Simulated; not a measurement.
**Structural relaxation of random alloy of the zinc-blende GaAs-AlAs line, x = 0.875 (64 atoms)**

Aim: bring random alloy of the zinc-blende GaAs-AlAs line, x = 0.875 (64 atoms) to a nearby minimum of the energy and see what moves.

Method: Kohn-Sham DFT, PBE, PAW (set soft_2), plane waves.

## (1) Starting point

The cell holds 64 atoms: 28 Al, 32 As and 4 Ga. Its edges and angles: a = 11.465 Å, b = 11.465 Å, c = 11.465 Å, α = 90.0°, β = 90.0°, γ = 90.0°. It derives from GaAs (zinc-blende GaAs-AlAs) and AlAs, repeated 2×2×2. Zinc-blende GaAs-AlAs: 64 atoms, 28 of 32 Ga sites given to Al at random, cell and internal coordinates interpolated linearly between the end members (Vegard's rule); not relaxed, displaced by a Gaussian of 0.02 Å. Lattice constants are starting values near those of PBE.

Before any run, some limits are plain. The host structure and its lattice constant were typed by rule, without a check against the phase diagram. Only the Γ point is sampled in the main run, in a cell whose shortest periodic width is 11 Å.

## (2) Single point at the start

A single point comes first, to see the forces before anything moves.

input.yaml

```yaml
crystal:
  lattice:
    - [11.465, 0.0, 0.0]
    - [0.0, 11.465, 0.0]
    - [0.0, 0.0, 11.465]
  atoms:
    - { symbol: Al, position: [0.00283, 0.99893, 0.99908] }
    - { symbol: As, position: [0.12313, 0.12651, 0.12099] }
    - { symbol: Ga, position: [0.00304, 0.24867, 0.25056] }
    - { symbol: As, position: [0.12456, 0.37755, 0.37141] }
    - { symbol: Ga, position: [0.24944, 0.99933, 0.25198] }
    - { symbol: As, position: [0.37308, 0.1247, 0.37347] }
    - { symbol: Al, position: [0.25007, 0.25102, 0.99808] }
    - { symbol: As, position: [0.377, 0.37657, 0.12588] }
    - { symbol: Al, position: [0.00157, 0.99881, 0.49979] }
    - { symbol: As, position: [0.12337, 0.12453, 0.62593] }
    - { symbol: Al, position: [0.99879, 0.24931, 0.7488] }
    - { symbol: As, position: [0.12353, 0.37383, 0.87498] }
    - { symbol: Al, position: [0.24805, 0.00041, 0.7529] }
    - { symbol: As, position: [0.37629, 0.12467, 0.87345] }
    - { symbol: Al, position: [0.2487, 0.25295, 0.50009] }
    - { symbol: As, position: [0.37389, 0.37533, 0.62866] }
    - { symbol: Al, position: [0.00021, 0.50108, 0.00052] }
    - { symbol: As, position: [0.12439, 0.62301, 0.12439] }
    - { symbol: Al, position: [0.99964, 0.75102, 0.25146] }
    - { symbol: As, position: [0.12662, 0.8755, 0.37654] }
    - { symbol: Al, position: [0.24868, 0.50219, 0.25089] }
    - { symbol: As, position: [0.37448, 0.62585, 0.37487] }
    - { symbol: Al, position: [0.25197, 0.75265, 0.00381] }
    - { symbol: As, position: [0.37256, 0.87248, 0.12412] }
    - { symbol: Al, position: [0.00028, 0.50153, 0.50055] }
    - { symbol: As, position: [0.12147, 0.62447, 0.62644] }
    - { symbol: Al, position: [0.0004, 0.75133, 0.74961] }
    - { symbol: As, position: [0.12465, 0.87533, 0.87572] }
    - { symbol: Al, position: [0.25035, 0.50021, 0.74883] }
    - { symbol: As, position: [0.37566, 0.62521, 0.87697] }
    - { symbol: Al, position: [0.25209, 0.75032, 0.49935] }
    - { symbol: As, position: [0.37389, 0.87574, 0.62513] }
    - { symbol: Ga, position: [0.4994, 8.0e-05, 0.99892] }
    - { symbol: As, position: [0.62622, 0.12422, 0.12714] }
    - { symbol: Al, position: [0.5007, 0.25104, 0.24809] }
    - { symbol: As, position: [0.6253, 0.37629, 0.37334] }
    - { symbol: Al, position: [0.74954, 6.0e-05, 0.2476] }
    - { symbol: As, position: [0.87555, 0.12648, 0.3735] }
    - { symbol: Al, position: [0.75061, 0.24771, 0.99993] }
    - { symbol: As, position: [0.87218, 0.37696, 0.12571] }
    - { symbol: Ga, position: [0.49996, 0.99865, 0.50222] }
    - { symbol: As, position: [0.62843, 0.12176, 0.62716] }
    - { symbol: Al, position: [0.50284, 0.25059, 0.74791] }
    - { symbol: As, position: [0.62651, 0.37468, 0.87395] }
    - { symbol: Al, position: [0.74785, 0.00096, 0.75138] }
    - { symbol: As, position: [0.87391, 0.12591, 0.873] }
    - { symbol: Al, position: [0.7514, 0.25008, 0.49967] }
    - { symbol: As, position: [0.87482, 0.37652, 0.62631] }
    - { symbol: Al, position: [0.50092, 0.50024, 0.00014] }
    - { symbol: As, position: [0.62608, 0.62541, 0.12619] }
    - { symbol: Al, position: [0.49946, 0.74575, 0.25181] }
    - { symbol: As, position: [0.62882, 0.87577, 0.37483] }
    - { symbol: Al, position: [0.74976, 0.49979, 0.25003] }
    - { symbol: As, position: [0.87304, 0.6241, 0.37326] }
    - { symbol: Al, position: [0.75043, 0.74948, 0.00086] }
    - { symbol: As, position: [0.8747, 0.87672, 0.12537] }
    - { symbol: Al, position: [0.50382, 0.49669, 0.49887] }
    - { symbol: As, position: [0.62657, 0.62941, 0.62457] }
    - { symbol: Al, position: [0.50008, 0.74961, 0.75232] }
    - { symbol: As, position: [0.6245, 0.87619, 0.87444] }
    - { symbol: Al, position: [0.74778, 0.50055, 0.75088] }
    - { symbol: As, position: [0.87726, 0.62481, 0.87392] }
    - { symbol: Al, position: [0.75098, 0.75042, 0.50049] }
    - { symbol: As, position: [0.87487, 0.87702, 0.62564] }
kpoints:
  mp_grid: { grid: [1, 1, 1] }
hamiltonian:
  xc: pbe
scf:
  occupations: { method: fermi_dirac, width: 0.025 }
output:
  forces: true
```

The run is started by

```console
$ dft run input.yaml --threads 4 --pin off --max-ram 8192MiB --backend cpu --events-out ev --progress --plain --runs-dir out
```

Numbers of over 12 decimals in the logs are rounded to 6 here.

Output:

```text
Engine: dft, aarch64-unknown-linux-gnu
Pseudopotentials: kind: paw
Pseudopotential: Al, paw, valence charge 3, recommended cutoff 420 eV (normal), Al.paw
Pseudopotential: As, paw, valence charge 15, recommended cutoff 420 eV (normal), As.paw
Pseudopotential: Ga, paw, valence charge 13, recommended cutoff 420 eV (normal), Ga.paw
[... 5 lines on functional and potentials left out ...]
Crystal: 64 atoms, lattice volume = 1507.031 Å³
Basis set: ecut = 420 eV, 29423 PW (Γ), exchange–correlation on 160×160×160 points (8 copies of the dense FFT grid, shifted against one another)
Bands: 372, of which v1, the nominal top of the filled ones, is band 308 counted from 1 (307 counted from 0)
Symmetry: 1 space group operations
Space group: P1 (ITA 1), of the structure as read, at distance tolerance 1.1e-4 Å
k-points: 1
[... 7 lines on functional and potentials left out ...]
Initial density: superposition of atomic densities (neutral atoms: chi_scale 0, normalization atom), corrected by the library's trained network
Initial wavefunctions: pseudopotential atomic-orbital guess
Functional: x = pbe(κ = 0.804, μ = 0.219515), c = pbe(β = 0.066725)
SCF iter   1: F=—  HF=-185604.108564 eV  |F-HF|=—  |Δ(HF+E_count)|=         —  Δρ=8.23e-4  dr2=8.23e-3  ethr=1.77e-3  ⟨swp⟩=6.0  Hψ=1408  notcnv=0  defer=10
preconditioner: auto → Resta (q_TF=auto, 2.350 Å⁻¹)  ε∞=3.9  [insulator: Δε(μ)=1.416 eV  Ē_g=9.626 eV  σ=0.025 eV  W_gap=1.00  n_scr=340 (ndim 8)  ℏωp=16.5 eV  f_vac=0.016  D(μ)=0.00/eV (n_scr^D=0)  ε∞_Penn≈3.9]
SCF iter   2: F=—  HF=-185604.099485 eV  |F-HF|=—  |Δ(HF+E_count)|=   9.08e-3  Δρ=4.51e-4  dr2=2.03e-3  ethr=1.34e-6  ⟨swp⟩=2.0  Hψ=736  notcnv=0  defer=43
SCF iter   3: F=—  HF=-185604.100699 eV  |F-HF|=—  |Δ(HF+E_count)|=   1.21e-3  Δρ=2.02e-4  dr2=4.09e-4  ethr=3.30e-7  ⟨swp⟩=2.0  Hψ=625  notcnv=0  defer=28
automatic band count: iteration 3 solves 357 bands in place of 372: the levels show a gap, and the empty bands left out lie too high to hold charge; the band table lists the bands solved (type scf.n_extra_bands for more)
SCF iter   4: F=—  HF=-185604.100825 eV  |F-HF|=—  |Δ(HF+E_count)|=   1.26e-4  Δρ=5.09e-5  dr2=3.66e-5  ethr=6.64e-8  ⟨swp⟩=3.0  Hψ=625  notcnv=0  defer=28
SCF iter   5: F=—  HF=-185604.102526 eV  |F-HF|=—  |Δ(HF+E_count)|=   1.70e-3  Δρ=2.23e-5  dr2=6.32e-6  ethr=5.94e-9  ⟨swp⟩=2.0  Hψ=625  notcnv=0  defer=28
SCF iter   6: F=—  HF=-185604.102525 eV  |F-HF|=—  |Δ(HF+E_count)|=   1.29e-7  Δρ=8.93e-6  dr2=1.09e-6  ethr=1.03e-9  ⟨swp⟩=2.0  Hψ=465  notcnv=0  defer=28
SCF iter   7: F=—  HF=-185604.102527 eV  |F-HF|=—  |Δ(HF+E_count)|=   1.76e-6  Δρ=1.98e-6  dr2=1.15e-7  ethr=1.77e-10  ⟨swp⟩=2.0  Hψ=465  notcnv=0  defer=28
SCF iter   8: F=-185604.102527 eV  HF=-185604.102527 eV  |F-HF|=2.12e-9  |Δ(HF+E_count)|=   1.37e-7  Δρ=6.09e-7  dr2=1.10e-8  ethr=1.62e-11  ⟨swp⟩=4.0  Hψ=980  notcnv=0
SCF 1 converged in 8 iterations: F = -185604.102527 eV  dr2 = 1.10e-8
  greatest PAW one-centre occupation: 0.999 electrons in one spin orbital (limit 2), on the As atom at site 23 (counted from 0), in its partial waves of l = 2
SCF converged after 8 iterations
Free energy (F): -185604.102527 eV
Harris-Foulkes:  -185604.102527 eV  (|F-HF|=2.12e-9)
Internal energy: -185604.102527 eV  (E = F + TS)
E sigma→0 (E₀):  -185604.102527 eV
Fermi energy:    6.947990 eV
--- Per-component energies (eV) ---
  E_band       = -8945.896623
  E_kinetic    = 4408.233921
  E_local      = -78885.815664  (includes V_loc(G=0)·N_el)
  E_nonlocal   = -19462.538596
  E_hartree    = 41461.255999
  E_xc         = -3913.518865
  E_vxc        = -3566.932505  (∫ρ·V_xc dr)
  E_paw        = -79790.821319  (= ΣΔE_a)
  E_vpaw       = 5638.655681  (= ΣTr[D̂ρ^β])
  E_aug_tail   = -0.000261  (compensation charges beyond the density's cutoff)
  E_ewald      = -49420.897742
  E_smearing   = -0.000000  (= −TS)
  E_closure    = 0.000000  (closes the sum)
  Σ components = -185604.102527   (vs F -185604.102527, Δ=0.00e0)
--- Forces (eV/Å), atoms counted from 1 ---
  atom   1  Al    -0.51235428     0.16886269    -0.05387224
  atom   2  As     0.40839766    -0.15944000     0.28523400
  atom   3  Ga    -0.37694817     0.20995666    -0.26547405
  atom   4  As     0.08391578    -0.06309009     0.48283685
  atom   5  Ga    -0.09827883     0.12886242    -0.42619718
  atom   6  As     0.28688937     0.27139951     0.26807423
  atom   7  Al     0.19872766     0.02695889     0.10408062
  atom   8  As    -0.29560614    -0.03082952    -0.11149535
  atom   9  Al    -0.23135068     0.22425646     0.00032660
  atom  10  As     0.20112913     0.10970268    -0.12105868
  atom  11  Al    -0.00117207     0.10228451     0.05608616
  atom  12  As     0.08431782     0.16604208    -0.11590853
  atom  13  Al     0.13726167     0.02339192    -0.26719047
  atom  14  As    -0.05720128     0.22791066     0.02018008
[...]
atom  63  Al     0.17907068     0.11987925    -0.09681210
  atom  64  As    -0.00467158    -0.10538187     0.00702815
  max |Σ_I F_I| component: 2.90e-6 eV/Å
```

It took 11 s on 4 threads of Arm Neoverse V2, shared host; peak memory 1.8 GiB; 39 s of CPU time.

Reading the cycles: dr2 is the Hartree energy of the density residual (eV), the measure of convergence; HF is the Harris–Foulkes estimate of the energy, which meets the free energy F at convergence.

Numbers from this run:

- free energy: -185604.1025 eV
- free energy per atom: -2900.0641 eV/atom
- SCF cycles: 8
- r.m.s. force component: 0.2196 eV/Å
- longest force: 0.8057 eV/Å
- Fermi energy: 6.948 eV

The r.m.s. force component of 0.22 eV/Å sets the starting point.

Length of the force by element:

```
element  coordination  atoms  mean length of the force (eV/Å)  spread   least   most
     Al           all     28                            0.308   0.166  0.0786  0.784
     As           all     32                            0.373   0.156   0.106  0.806
     Ga           all      4                            0.369   0.118   0.210  0.507
```

## (3) Cell and atoms relaxed

The cell is relaxed with the atoms, since the starting lattice needn't suit this functional.

Edit input.yaml of step 2 so:

```diff
@@ -15 +15,5 @@
   forces: true
+relax:
+  f_tol: 0.04
+  max_steps: 150
+  cell: {}
```

Output:

```text
[...]
Crystal: 64 atoms, lattice volume = 1507.031 Å³
Basis set: ecut = 420 eV, 29423 PW (Γ), exchange–correlation on 160×160×160 points (8 copies of the dense FFT grid, shifted against one another)
Bands: 372, of which v1, the nominal top of the filled ones, is band 308 counted from 1 (307 counted from 0)
Symmetry: 1 space group operations
[...]
k-points: 1
[...]
SCF iter   1: F=—  HF=-185604.108564 eV  |F-HF|=—  |Δ(HF+E_count)|=         —  Δρ=8.23e-4  dr2=8.23e-3  ethr=1.77e-3  ⟨swp⟩=6.0  Hψ=1408  notcnv=0  defer=10
[...]
SCF iter   8: F=-185604.102527 eV  HF=-185604.102527 eV  |F-HF|=2.04e-9  |Δ(HF+E_count)|=   1.36e-7  Δρ=6.12e-7  dr2=1.11e-8  ethr=1.62e-11  ⟨swp⟩=4.0  Hψ=993  notcnv=0
SCF 1 converged in 8 iterations: F = -185604.102527 eV  dr2 = 1.11e-8
[...]
relax step   1: F+E_penalty+E_count = -185604.10252727 eV  Δ(F+E_penalty+E_count) = +0.000e0 eV  max|allowed force component| = 5.375e-1 eV/Å  Δτ_max = 0.0000 Å  P = +0.186 GPa  Ω = 1507.031 Å³  (8 SCF iters, dr2 threshold 1.00e-7 eV, accepted)
[...]
relax step   2: F+E_penalty+E_count = -185604.40204737 eV  Δ(F+E_penalty+E_count) = -2.995e-1 eV  max|allowed force component| = 1.378e-1 eV/Å  Δτ_max = 0.0727 Å  P = +0.081 GPa  Ω = 1508.022 Å³  energy of the carried Pulay correction = -1.849e-4 eV  (6 SCF iters, dr2 threshold 6.40e-6 eV, accepted)
[...]
relax step   3: F+E_penalty+E_count = -185604.42292639 eV  Δ(F+E_penalty+E_count) = -2.088e-2 eV  max|allowed force component| = 7.968e-3 eV/Å  Δτ_max = 0.0259 Å  P = -0.017 GPa  Ω = 1510.186 Å³  energy of the carried Pulay correction = -5.885e-4 eV  (5 SCF iters, dr2 threshold 1.19e-6 eV, accepted)
[...]
relax step   4: F+E_penalty+E_count = -185604.42292642 eV  Δ(F+E_penalty+E_count) = -3.076e-8 eV  max|allowed force component| = 8.019e-3 eV/Å  Δτ_max = 0.0000 Å  P = -0.016 GPa  Ω = 1510.186 Å³  stress off target by 2.49e-2 GPa  SCF on the basis re-selected at this cell (its energy is not comparable with the rows above)  (6 SCF iters)
basis re-selected at this cell: Δ(F+E_penalty+E_count) = -3.076e-8 eV, ΔP = +0.001 GPa vs the last step (what re-selecting the basis moved, of the pressure what is left beyond the Pulay correction that the steps carried, after the strain that the cell walked since its last selection, [...]
SCF converged after 6 iterations
Free energy (F): -185604.422926 eV
[...]
Internal energy: -185604.422926 eV  (E = F + TS)
E sigma→0 (E₀):  -185604.422926 eV
Fermi energy:    6.924637 eV
[...]
--- Forces (eV/Å), atoms counted from 1 ---
  atom   1  Al    -0.00171807    -0.00217886    -0.00140783
  atom   2  As    -0.00064484    -0.00027301     0.00156932
  atom   3  Ga     0.00127537    -0.00133134    -0.00057220
  atom   4  As    -0.00040572     0.00057173     0.00074471
  atom   5  Ga     0.00129798     0.00609359     0.00003104
  atom   6  As    -0.00160771     0.00144913     0.00232626
  atom   7  Al     0.00453723    -0.00029937     0.00183078
  atom   8  As    -0.00025001    -0.00059588     0.00041469
  atom   9  Al     0.00139451     0.00163054    -0.00300876
  atom  10  As     0.00195925    -0.00113411     0.00039062
  atom  11  Al     0.00068068     0.00098161    -0.00299166
  atom  12  As    -0.00192571     0.00067156     0.00016980
  atom  13  Al     0.00273181     0.00087172    -0.00255864
  atom  14  As    -0.00123956    -0.00147775    -0.00250034
[...]
atom  63  Al    -0.00146653     0.00148184    -0.00185985
  atom  64  As     0.00095191     0.00062027     0.00104347
  max |Σ_I F_I| component: 3.45e-6 eV/Å
--- Stress (GPa, compression-positive) ---
       -0.017187       0.003668      -0.004993
        0.003668      -0.015881       0.004186
       -0.004993       0.004186      -0.015721
  P = ⅓ Tr σ = -0.0163 GPa (-0.163 kbar)
--- Relaxed structure (3 steps of the walk, 3 accepted, 1 SCFs on fresh bases) ---
  F+E_penalty+E_count = -185604.42292642 eV   max|allowed force component| = 8.019e-3 eV/Å   (the final SCF, on the basis selected at the relaxed cell)
  cell:  # Å, volume = 1510.1856 Å³
    - [11.473654, -0.000313775, 0.00051528]
    - [-0.000313775, 11.472320, -0.000331828]
    - [0.00051528, -0.000331828, 11.473009]
  atoms:
    - { symbol: Al, position: [-0.000101028, 1.000046, 0.999950] }
    - { symbol: As, position: [0.125155, 0.125306, 0.124256] }
    - { symbol: Ga, position: [0.000142609, 0.250339, 0.250125] }
    - { symbol: As, position: [0.125600, 0.375727, 0.375460] }
[...]
- { symbol: As, position: [0.875051, 0.875074, 0.625106] }
```

Wall time 40 s (4 threads); peak memory 1.9 GiB; 2.6 min of CPU time.

Relaxation path:

```
step  energy less that of the first step (eV)  largest force component (eV/Å)  pressure (GPa)  volume (Å³)
   1                                   0.0000                          0.5375            0.19      1507.03
   2                                  -0.2995                          0.1378            0.08      1508.02
   3                                  -0.3204                          0.0080           -0.02      1510.19
  4*                                  -0.3204                          0.0080           -0.02      1510.19
```

Relaxation steps marked * repeat the geometry before them on a plane-wave basis chosen anew for their cell, so energy and pressure can jump there.

```
     cell as run  before   after  change
           a (Å)  11.465  11.474  +0.1 %
           b (Å)  11.465  11.472  +0.1 %
           c (Å)  11.465  11.473  +0.1 %
volume (Å³/atom)   23.55   23.60  +0.2 %
```

The atoms that moved most (Å, as changes of fractional coordinates times the final cell):

```
atom      dx      dy      dz  length
Al57  -0.042   0.041   0.014   0.060
As42  -0.033   0.046  -0.020   0.060
Al23  -0.023  -0.029  -0.045   0.059
Al51   0.010   0.049  -0.019   0.054
 As4   0.012  -0.021   0.046   0.052
As58  -0.016  -0.049   0.006   0.052
 As2   0.023  -0.014   0.038   0.046
As26   0.042   0.009  -0.015   0.046
```

The relaxation changed the energy by -5.01 meV/atom, and atoms moved by 0.031 Å r.m.s., 0.06 Å at most.

## (4) Structure statistics after relaxation

Bonds before and after, by the cutoffs listed below:

```
 pair  bonds before  bonds after  mean before (Å)  mean after (Å)  spread before (Å)  spread after (Å)
As-Al           112          112            2.481           2.483              0.026             0.001
As-Ga            16           16            2.490           2.492              0.030             0.001
```

Density 3.77 g/cm³, 23.60 Å³ an atom.

g(r), total and by pair (bins of 0.2 Å):

```
r (Å)  total  As-As  As-Al  As-Ga  Al-Al  Al-Ga  Ga-Ga
 2.40   6.15   0.00  12.25  12.25   0.00   0.00   0.00
 2.60   0.00   0.00   0.00   0.00   0.00   0.00   0.00
 2.80   0.00   0.00   0.00   0.00   0.00   0.00   0.00
 3.00   0.00   0.00   0.00   0.00   0.00   0.00   0.00
 3.20   0.00   0.00   0.00   0.00   0.00   0.00   0.00
 3.40   0.00   0.00   0.00   0.00   0.00   0.00   0.00
 3.60   0.00   0.00   0.00   0.00   0.00   0.00   0.00
 3.80   0.00   0.00   0.00   0.00   0.00   0.00   0.00
 4.00   6.80  13.60   0.00   0.00  13.55  13.55  13.55
 4.20   0.00   0.00   0.00   0.00   0.00   0.00   0.00
 4.40   0.00   0.00   0.00   0.00   0.00   0.00   0.00
 4.60   0.00   0.00   0.00   0.00   0.00   0.00   0.00
 4.80   4.95   0.00   9.90   9.90   0.00   0.00   0.00
 5.00   0.00   0.00   0.00   0.00   0.00   0.00   0.00
 5.20   0.00   0.00   0.00   0.00   0.00   0.00   0.00
 5.40   0.00   0.00   0.00   0.00   0.00   0.00   0.00
 5.60   0.00   0.00   0.00   0.00   0.00   0.00   0.00
 5.80   1.72   3.44   0.00   0.00   3.46   3.27   4.58
 6.00   0.00   0.00   0.00   0.00   0.00   0.00   0.00
 6.20   2.88   0.00   5.75   5.75   0.00   0.00   0.00
 6.40   0.00   0.00   0.00   0.00   0.00   0.00   0.00
 6.60   0.00   0.00   0.00   0.00   0.00   0.00   0.00
 6.80   0.00   0.00   0.00   0.00   0.00   0.00   0.00
 7.00   4.57   9.15   0.00   0.00   9.05   9.55   6.10
 7.20   0.00   0.00   0.00   0.00   0.00   0.00   0.00
 7.40   2.69   0.00   5.40   5.40   0.00   0.00   0.00
 7.60   0.00   0.00   0.00   0.00   0.00   0.00   0.00
 7.80   0.00   0.00   0.00   0.00   0.00   0.00   0.00
```

Bonds by pair of elements; cutoffs follow the first minimum of g(r), held within bounds set by covalent radii, and pairs that aren't listed don't count as bonded:

```
pair A-B  cutoff (Å)  bonds  mean length (Å)  spread (Å)  shortest (Å)  B about A  A about B
   As-Al        2.88    112             2.48       0.001          2.48        3.5          4
   As-Ga        2.88     16             2.49       0.001          2.49        0.5          4
```

How many atoms have how many bonded neighbours:

```
element  mean   4
     Al     4  28
     As     4  32
     Ga     4   4
```

Bond angles, per cent of each kind in bins of 5°:

```
angle (°)  As-Al-As  Al-As-Al  Al-As-Ga  As-Ga-As
  105–110     100.0     100.0     100.0     100.0
```

Bond angles (no mean is given where the spread exceeds 20°):

```
   angle  count  mean (°)  spread (°)
As-Al-As    168       110         0.1
Al-As-Al    147       110         0.1
Al-As-Ga     42       109         0.1
As-Ga-As     24       110         0.1
Ga-As-Ga      3       109           0
```

Rings of the network by King's shortest-path rule, up to 12 atoms, one path for each pair of neighbours; H, halogens, alkali and alkaline-earth atoms are left out, and the last column divides by all other atoms, bonded or not:

```
ring size (atoms)  rings  per network atom
                6    128                 2
```

By these cutoffs all Al atoms have 4, all As atoms have 4 and all Ga atoms have 4 bonded neighbours. The As-Al-As angle averages 110° with a spread of 0.1°. All rings counted have 6 atoms.

(Continued in part 2 of 3.)

[Logs are printed without paths, hosts, clocks, repeated set-up lines and the standing remarks that a program may print on its own settings, such as how far it seeks lower states.]

[Hosts, paths, dates, database ids (printed as entryN), source tags and the programs' standing remarks are cut or masked in the printed files.]
